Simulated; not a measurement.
# Sb (R-3m, 2 atoms in the cell): modes against biaxial strain in the (0001) plane, that of a and b, part 2 of 3

Wanted: the shifts of the zone-centre modes of Sb (R-3m, 2 atoms in the cell) with strain.

DFT PBEsol, scalar-relativistic, plane waves, PAW; PAW set soft_1.

So far: Set-up; Relaxation.

## (3) Tight relaxation

Phonons need small forces and stress, so the relaxation is finished with tight tolerances on 12×12×12 k points.

input.yaml reads:

```yaml
crystal:
  lattice:
    - [2.1611505782, 1.2477408681, 3.6869481492]
    - [-2.1611505782, 1.2477408681, 3.6869481492]
    - [0.0, -2.4954817362, 3.6869481492]
  atoms:
    - { symbol: Sb, position: [0.2356897749, 0.2356897749, 0.2356897749] }
    - { symbol: Sb, position: [0.7643102251, 0.7643102251, 0.7643102251] }
kpoints:
  mp_grid: { grid: [12, 12, 12] }
hamiltonian:
  xc: pbesol
  pseudopotentials: { kind: paw, paw: { folder: soft_1 }, xc_functional: pbe }
scf:
  occupations: { method: methfessel_paxton, width: 0.2 }
output:
  forces: true
  stress: true
  eigenvalues: true
relax:
  adjacent_minimum: "off"
  f_tol: 0.001
  max_steps: 60
  cell: { stress_tol: 0.01 }
```

On the command line:

```
> dft run input.yaml --threads 4 --pin off --max-ram 10240MiB --backend cpu --events-out ev --progress --plain --runs-dir out
```

Numbers of over 12 decimals in the logs are rounded to 6 here.

The log of the run:

```text
[...]
Crystal: 2 atoms, lattice volume = 59.652 Å³
Basis set: ecut = 420 eV, 1183 PW (Γ), exchange–correlation on 60×60×60 points (8 copies of the dense FFT grid, shifted against one another)
Bands: 19, of which v1, the nominal top of the filled ones, is band 15 counted from 1 (14 counted from 0)
Symmetry: 12 space group operations
[...]
k-points: 189 of 1728
[...]
k-point 188: bands = [... 11 lower, 1.1623, 9.0414, 9.0414, 9.8172, 10.2726, 10.2726, 11.2311, 17.5563]
--- Relaxed structure (3 steps of the walk, 3 accepted, 1 SCFs on fresh bases) ---
[...]
cell:  # Å, volume = 59.6803 Å³
    - [2.161516, 1.247952, 3.687427]
    - [-2.161516, 1.247952, 3.687427]
    - [0, -2.495903, 3.687427]
  atoms:
    - { symbol: Sb, position: [0.235620, 0.235620, 0.235620] }
    - { symbol: Sb, position: [0.764380, 0.764380, 0.764380] }
[key lines of the parts left out:]
SCF converged after 8 iterations
Free energy (F): -12816.326307 eV
Fermi energy:    10.278187 eV
P = ⅓ Tr σ = -0.0010 GPa (-0.010 kbar)
```

It took 36 s on 4 threads of Intel Xeon at 2.50GHz (Skylake/Cascade Lake), shared host; peak memory 0.52 GiB.

Little changed from the start: no atom moved by 0.005 Å and no cell edge by 0.1 %.

Numbers from this step:

```yaml
pressure: -9.86e-4 GPa
volume_per_atom: 29.84 Å³
```

The largest force component left is 0.34 meV/Å and the pressure is -0.001 GPa, within the tolerances set. The cell now holds 29.84 Å³/atom.

## (4) Modes at rest

Phonons follow from the second derivative of the energy, found here by linear response.

The modes at rest are the reference of the series.

input.yaml, the sections that differ from step 3:

```yaml
crystal:
  lattice:
    - [2.1615156246, 1.2479516277, 3.6874267027]
    - [-2.1615156246, 1.2479516277, 3.6874267027]
    - [0.0, -2.4959032554, 3.6874267027]
  atoms:
    - { symbol: Sb, position: [0.2356195289, 0.2356195289, 0.2356195289] }
    - { symbol: Sb, position: [0.7643804711, 0.7643804711, 0.7643804711] }
output:
  eigenvalues: true
phonons:
  method: dfpt
# kpoints, hamiltonian, scf: as in step 3
# relax: removed
```

The log of the run:

```text
[...]
Crystal: 2 atoms, lattice volume = 59.680 Å³
Basis set: ecut = 420 eV, 1183 PW (Γ), exchange–correlation on 60×60×60 points (8 copies of the dense FFT grid, shifted against one another)
Bands: 19, of which v1, the nominal top of the filled ones, is band 15 counted from 1 (14 counted from 0)
Symmetry: 12 space group operations
k-points: 476 of 1728 (irreducible under 2 space group operations, time reversal used)
[...]
SCF iter   1: F=—  HF=-12816.338006 eV  |F-HF|=—  |Δ(HF+E_count)|=         —  Δρ=1.46e-2  dr2=9.69e-2  ethr=3.10e-3  ⟨swp⟩=5.9  Hψ=46928  notcnv=0
[...]
SCF iter  11: F=-12816.326307 eV  HF=-12816.326307 eV  |F-HF|=1.82e-12  |Δ(HF+E_count)|=  1.82e-12  S|Δr|=    0.00e0  Δρ=4.04e-8  dr2=1.95e-12  ethr=1.00e-12  ⟨swp⟩=5.3  Hψ=39930  notcnv=0
SCF 1 converged in 11 iterations: F = -12816.326307 eV  dr2 = 1.95e-12
[...]
DFPT response loops at Γ: preconditioner auto → Kerker (q_TF=auto, 2.433 Å⁻¹) (partly filled bands, converged f_vac=0.000); β = 1.00, the filter's whole step (`scf.mixing.beta` (0.50) is not read by the response loops under this deck's `scf.mixing.preconditioner`; to damp them name `kerker` or `kerker_dos`, under which they read `scf.mixing.beta`, and type it under 1.00, their step now; both keys bind the ground state too); Broyden in place of MSR1
SCF converged after 11 iterations
[...]
Free energy (F): -12816.326307 eV
[...]
Internal energy: -12816.328765 eV  (E = F + TS)
E sigma→0 (E₀):  -12816.326922 eV
Entropy (-TS):   0.002458 eV (1.229 meV/atom)
Fermi energy:    10.278187 eV
[...]
--- Band table (eV; the first three rows and the last of 476) ---
  k-point 0: bands = [... 11 lower, 5.5555, 8.3436, 8.4912, 8.4912, 12.6121, 13.1115, 13.1115, 15.3037]
  k-point 1: bands = [... 11 lower, 5.1836, 8.3664, 8.4814, 8.6658, 12.5260, 12.8852, 12.8899, 14.9893]
  k-point 2: bands = [... 11 lower, 4.3267, 8.3850, 8.4624, 9.0161, 12.1655, 12.3393, 12.3498, 14.8323]
  k-point 475: bands = [... 11 lower, 1.1623, 9.0414, 9.0414, 9.8172, 10.2726, 10.2726, 11.2311, 17.5563]
--- Phonons (Γ-DFPT): 2 representative perturbations + reference, on 476 of 1728 k-points (Σ response iterations 6) ---
  k mesh reduced under 2 symmetry operations, with k and −k counted as one. Each operation leaves every solved perturbation unchanged. A smaller set is not used because it would not reduce the number of displacements times k-points to solve
  ASR residual: 2.700e-5 → 0.000e0 eV/Å²; symmetrization residual: 1.696e-5 eV/Å²
  ASR residual per site (eV/Å²): 2.70e-5 2.70e-5
  Γ frequencies (cm⁻¹): 0.00 0.00 0.00 92.72 92.72 141.87
  non-analytic LO–TO correction: not included (Born effective charges unavailable; polar crystals: no LO–TO splitting at Γ)
```

It took 2 min on 4 threads; peak memory 1.7 GiB.

This step gave:

```
sum-rule residual before enforcement                    : 2.70e-5 eV/Å²
point group                                             : -3m
highest optical mode at the zone centre (no LO-TO term) : 141.9 cm⁻¹
lowest optical zone-centre mode                         : 92.72 cm⁻¹
```

Patterns of degenerate modes are one choice out of their space. Modes at Γ:

```csv
mode,frequency (cm⁻¹),symmetry
1,0.0,acoustic
2,0.0,acoustic
3,0.0,acoustic
4,92.7,Eg
5,92.7,Eg
6,141.9,A1g
```

Displacements in mode 5 (92.7 cm⁻¹), the largest set to 1:
```
Sb1  0.00 -1.00  0.00
Sb2  0.00  1.00  0.00
```

Displacements in mode 6 (141.9 cm⁻¹), the largest set to 1:
```
Sb1  0.00  0.00  1.00
Sb2  0.00  0.00 -1.00
```

Before it was imposed, the acoustic sum rule was missed by 2.7e-5 eV/Å². Small misses are needed for a sound result but don't prove that mesh and cutoff are converged. The lowest optical mode is real, 92.7 cm⁻¹.

## (5) Relaxation of a member: biaxial strain of +4 % in the (0001) plane, that of a and b

The cell takes a biaxial strain of +4 % in the (0001) plane, that of a and b. The strained lengths are held, while the rest of the cell and the atoms relax.

input.yaml, the sections that differ from step 4:

```yaml
crystal:
  lattice:
    - [2.2479762496, 1.2978696929, 3.5777886821]
    - [-2.2479762496, 1.2978696929, 3.5777886821]
    - [0.0, -2.5957393857, 3.5777886821]
  atoms:
    - { symbol: Sb, position: [0.2354025206, 0.2354025206, 0.2354025206] }
    - { symbol: Sb, position: [0.7645974794, 0.7645974794, 0.7645974794] }
  conventional_axes: [[1, -1, 0], [0, 1, -1], [1, 1, 1]]
output:
  forces: true
  stress: true
  eigenvalues: true
relax:
  adjacent_minimum: "off"
  f_tol: 0.001
  max_steps: 60
  cell: { stress_tol: 0.01, fix: [a, b, gamma] }
# kpoints, hamiltonian, scf: as in step 4
# phonons: removed
```

The log of the run:

```text
[...]
Crystal: 2 atoms, lattice volume = 62.631 Å³
Basis set: ecut = 420 eV, 1241 PW (Γ), exchange–correlation on 60×60×60 points (8 copies of the dense FFT grid, shifted against one another)
Bands: 19, of which v1, the nominal top of the filled ones, is band 15 counted from 1 (14 counted from 0)
Symmetry: 12 space group operations
[...]
k-points: 189 of 1728
[...]
k-point 188: bands = [... 11 lower, 0.8759, 8.2315, 8.2315, 8.6655, 9.3811, 9.3811, 10.1559, 17.2336]
--- Relaxed structure (5 steps of the walk, 5 accepted, 1 SCFs on fresh bases) ---
[...]
cell:  # Å, volume = 61.9654 Å³
    - [2.247976, 1.297870, 3.539769]
    - [-2.247976, 1.297870, 3.539769]
    - [0, -2.595739, 3.539769]
  atoms:
    - { symbol: Sb, position: [0.235377, 0.235377, 0.235377] }
    - { symbol: Sb, position: [0.764623, 0.764623, 0.764623] }
[key lines of the parts left out:]
SCF converged after 7 iterations
Free energy (F): -12816.268510 eV
Fermi energy:    9.479651 eV
P = ⅓ Tr σ = -2.4768 GPa (-24.768 kbar)
```

The job ended after 38 s (4 threads; peak memory 0.53 GiB).

The steps of the relaxation:

```
step  energy less that of the first step (eV)  largest force component (eV/Å)  pressure (GPa)  volume (Å³)
   1                                   0.0000                          0.0536           -2.91        62.63
   2                                  -0.0008                          0.0686           -2.30        61.96
   3                                  -0.0014                          0.0156           -2.51        62.13
   4                                  -0.0015                          0.0060           -2.48        62.01
   5                                  -0.0015                          0.0000           -2.48        61.97
  6*                                  -0.0014                          0.0000           -2.48        61.97
```

Relaxation steps marked * repeat the geometry before them on a plane-wave basis chosen anew for their cell, so energy and pressure can jump there.

Forces are held to the 12 operations that the run works with; a distortion that breaks them can't arise in this run.

```
conventional cell, symmetrised  before   after  change
                         a (Å)   4.496   4.496  -0.0 %
                         b (Å)   4.496   4.496  -0.0 %
                         c (Å)  10.733  10.619  -1.1 %
              volume (Å³/atom)   31.32   30.98  -1.1 %
```

The relaxed structure:

```xyz
2
Lattice="2.2480 1.2979 3.5398 -2.2480 1.2979 3.5398 0.0000 -2.5957 3.5398" Properties=species:S:1:pos:R:3 pbc="T T T"
Sb    0.0000    0.0000    2.4995
Sb    0.0000    0.0000    8.1198
```

Numbers from this step:

```
pressure        : -2.477 GPa
volume per atom : 30.98 Å³
```

The largest force component left is 0.025 meV/Å.

## (6) Zone-centre modes of the member: biaxial strain of +4 % in the (0001) plane, that of a and b

The zone-centre modes follow for biaxial strain of +4 % in the (0001) plane, that of a and b.

input.yaml, the sections that differ from step 5:

```yaml
crystal:
  lattice:
    - [2.2479762496, 1.2978696929, 3.5397693374]
    - [-2.2479762496, 1.2978696929, 3.5397693374]
    - [0.0, -2.5957393857, 3.5397693374]
  atoms:
    - { symbol: Sb, position: [0.2353771297, 0.2353771297, 0.2353771297] }
    - { symbol: Sb, position: [0.7646228703, 0.7646228703, 0.7646228703] }
output:
  eigenvalues: true
phonons:
  method: dfpt
# kpoints, hamiltonian, scf: as in step 5
# relax: removed
```

The log of the run:

```text
[...]
Crystal: 2 atoms, lattice volume = 61.965 Å³
Basis set: ecut = 420 eV, 1229 PW (Γ), exchange–correlation on 60×60×60 points (8 copies of the dense FFT grid, shifted against one another)
Bands: 19, of which v1, the nominal top of the filled ones, is band 15 counted from 1 (14 counted from 0)
Symmetry: 12 space group operations
k-points: 476 of 1728 (irreducible under 2 space group operations, time reversal used)
[...]
SCF iter   1: F=—  HF=-12816.280501 eV  |F-HF|=—  |Δ(HF+E_count)|=         —  Δρ=1.37e-2  dr2=9.07e-2  ethr=3.10e-3  ⟨swp⟩=5.9  Hψ=46692  notcnv=0
[...]
SCF iter  11: F=-12816.268510 eV  HF=-12816.268510 eV  |F-HF|=1.82e-12  |Δ(HF+E_count)|=  1.46e-11  S|Δr|=    0.00e0  Δρ=9.63e-8  dr2=4.23e-12  ethr=1.00e-12  ⟨swp⟩=6.0  Hψ=38752  notcnv=0
SCF 1 converged in 11 iterations: F = -12816.268510 eV  dr2 = 4.23e-12
[...]
SCF converged after 11 iterations
[...]
Free energy (F): -12816.268510 eV
[...]
Internal energy: -12816.270218 eV  (E = F + TS)
E sigma→0 (E₀):  -12816.268937 eV
Entropy (-TS):   0.001707 eV (0.854 meV/atom)
Fermi energy:    9.479651 eV
[...]
--- Band table (eV; the first three rows and the last of 476) ---
  k-point 0: bands = [... 11 lower, 4.7583, 7.7142, 7.7142, 8.4063, 12.0061, 12.5439, 12.5439, 14.4421]
  k-point 1: bands = [... 11 lower, 4.4074, 7.7214, 7.9170, 8.4122, 11.8474, 12.3262, 12.3608, 14.3212]
  k-point 2: bands = [... 11 lower, 3.6001, 7.7477, 8.2452, 8.4855, 11.4162, 11.7753, 11.9119, 14.2643]
  k-point 475: bands = [... 11 lower, 0.8759, 8.2315, 8.2315, 8.6655, 9.3811, 9.3811, 10.1559, 17.2336]
[...]
ASR residual: 9.998e-6 → 0.000e0 eV/Å²; symmetrization residual: 1.721e-6 eV/Å²
  ASR residual per site (eV/Å²): 1.00e-5 1.00e-5
  Γ frequencies (cm⁻¹): 0.00 0.00 0.00 46.37 46.37 126.05
[...]
```

Elapsed: 84 s, on 4 threads; peak memory 1.7 GiB.

Numbers from this step:

| Property | Result |
| --- | --- |
| sum-rule residual before enforcement | 1.00e-5 eV/Å² |
| highest optical mode at the zone centre (no LO-TO term) | 126.0 cm⁻¹ |
| lowest optical zone-centre mode | 46.37 cm⁻¹ |

Patterns of degenerate modes are one choice out of their space. Modes at Γ:

```csv
mode,frequency (cm⁻¹),symmetry
1,0.0,acoustic
2,0.0,acoustic
3,0.0,acoustic
4,46.4,Eg
5,46.4,Eg
6,126.0,A1g
```

Displacements in mode 4 (46.4 cm⁻¹), the largest set to 1:
```
Sb1  0.00 -1.00  0.00
Sb2  0.00  1.00  0.00
```

Displacements in mode 6 (126.0 cm⁻¹), the largest set to 1:
```
Sb1  0.00  0.00  1.00
Sb2  0.00  0.00 -1.00
```

The lowest optical mode is real, 46.4 cm⁻¹, and the highest lies at 126.0 cm⁻¹.

Between step 4 and this run (strain 4 %) the value for the highest optical mode at the zone centre (no LO-TO term) moves from 142 cm⁻¹ to 126 cm⁻¹ (-11 %).

## (7) A member of the series: biaxial strain of -4 % in the (0001) plane, that of a and b

The cell takes a biaxial strain of -4 % in the (0001) plane, that of a and b. The strained lengths are held, while the rest of the cell and the atoms relax.

input.yaml, the sections that differ from step 6:

```yaml
crystal:
  lattice:
    - [2.0750549996, 1.1980335626, 3.8194254829]
    - [-2.0750549996, 1.1980335626, 3.8194254829]
    - [0.0, -2.3960671253, 3.8194254829]
  atoms:
    - { symbol: Sb, position: [0.236565195, 0.236565195, 0.236565195] }
    - { symbol: Sb, position: [0.763434805, 0.763434805, 0.763434805] }
  conventional_axes: [[1, -1, 0], [0, 1, -1], [1, 1, 1]]
output:
  forces: true
  stress: true
  eigenvalues: true
relax:
  adjacent_minimum: "off"
  f_tol: 0.001
  max_steps: 60
  cell: { stress_tol: 0.01, fix: [a, b, gamma] }
# kpoints, hamiltonian, scf: as in step 6
# phonons: removed
```

The log of the run:

```text
[...]
Crystal: 2 atoms, lattice volume = 56.970 Å³
Basis set: ecut = 420 eV, 1129 PW (Γ), exchange–correlation on 64×64×64 points (8 copies of the dense FFT grid, shifted against one another)
Bands: 19, of which v1, the nominal top of the filled ones, is band 15 counted from 1 (14 counted from 0)
Symmetry: 12 space group operations
[...]
k-points: 189 of 1728
[...]
k-point 188: bands = [... 11 lower, 1.2992, 9.9730, 9.9730, 11.1136, 11.1868, 11.1868, 12.2735, 17.7678]
--- Relaxed structure (5 steps of the walk, 5 accepted, 1 SCFs on fresh bases) ---
[...]
cell:  # Å, volume = 57.7525 Å³
    - [2.075055, 1.198034, 3.871871]
    - [-2.075055, 1.198034, 3.871871]
    - [0, -2.396067, 3.871871]
  atoms:
    - { symbol: Sb, position: [0.236913, 0.236913, 0.236913] }
    - { symbol: Sb, position: [0.763087, 0.763087, 0.763087] }
[key lines of the parts left out:]
SCF converged after 7 iterations
Free energy (F): -12816.278866 eV
Fermi energy:    10.728270 eV
P = ⅓ Tr σ = 1.8853 GPa (18.853 kbar)
```

Wall time 34 s (4 threads); peak memory 0.52 GiB.

(Continued in part 3 of 3.)

[Logs are printed without paths, hosts, clocks, repeated set-up lines and the standing remarks that a program may print on its own settings, such as how far it seeks lower states.]

[Hosts, paths, dates, database ids (printed as entryN), source tags and the programs' standing remarks are cut or masked in the printed files.]
